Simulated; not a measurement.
Records of electronic-structure calculations.

## How much does Au in Ni(111), 2x2 scatter?

The cell holds 44 atoms: 43 Ni and 1 Au. Its edges and angles: a = 4.984 Å, b = 4.984 Å, c = 22.427 Å, α = 86.8°, β = 93.2°, γ = 120.0°. It derives from Ni. Regions: lead, 24 atoms (24 Ni); scattering region, 20 atoms (19 Ni and 1 Au). The structure is stacked along c, and the current runs across the ab planes.

| Item | Value |
| --- | --- |
| method | plane-wave DFT, PBE, PAW files, collinear spin; ballistic transport by layer matching (Landauer), zero bias; PAW set soft_1 (and 1 further level or step) |
| program | unnamed code |
| settings of one run | cutoff 420 eV, 5×5×1 k-mesh, Fermi-Dirac occupations, smearing width 0.1 eV, face Ni(111), defect Au, site substitutional, lateral cell 2x2, PAW set soft 1, starting moments on Ni, summing to 43 μB |
| cost | 1 run, 15 min in all on 4 threads of Arm Neoverse V1, shared host (the runs of this entry) |
| notes | The run is spin-polarised, with a total moment of 28.42 μB a cell (absolute 32.10). Spin-orbit coupling is left out, which matters for Au. One magnetic start was tried, and the two spins conduct in parallel without mixing. |
| share of channels that pass, rigid | 0.896 |
| area resistance, rigid | 0.0166 fΩ m² |
| resistivity per at.% from the area resistance, times 3/4, rigid | 0.245 µΩ cm |

The plane of defects adds 0.017 fΩ m². Scaled to one atomic per cent that is 0.33 µΩ cm as it stands and 0.24 with the factor 3/4 for isotropic scattering on a spherical Fermi surface. These are rough estimates of the dilute value, not bounds. One Au in each 2x2 cell reflects 10 % of the lead's channels.

[Hosts, paths, dates, database ids (printed as entryN), source tags and the programs' standing remarks are cut or masked in the printed files.]
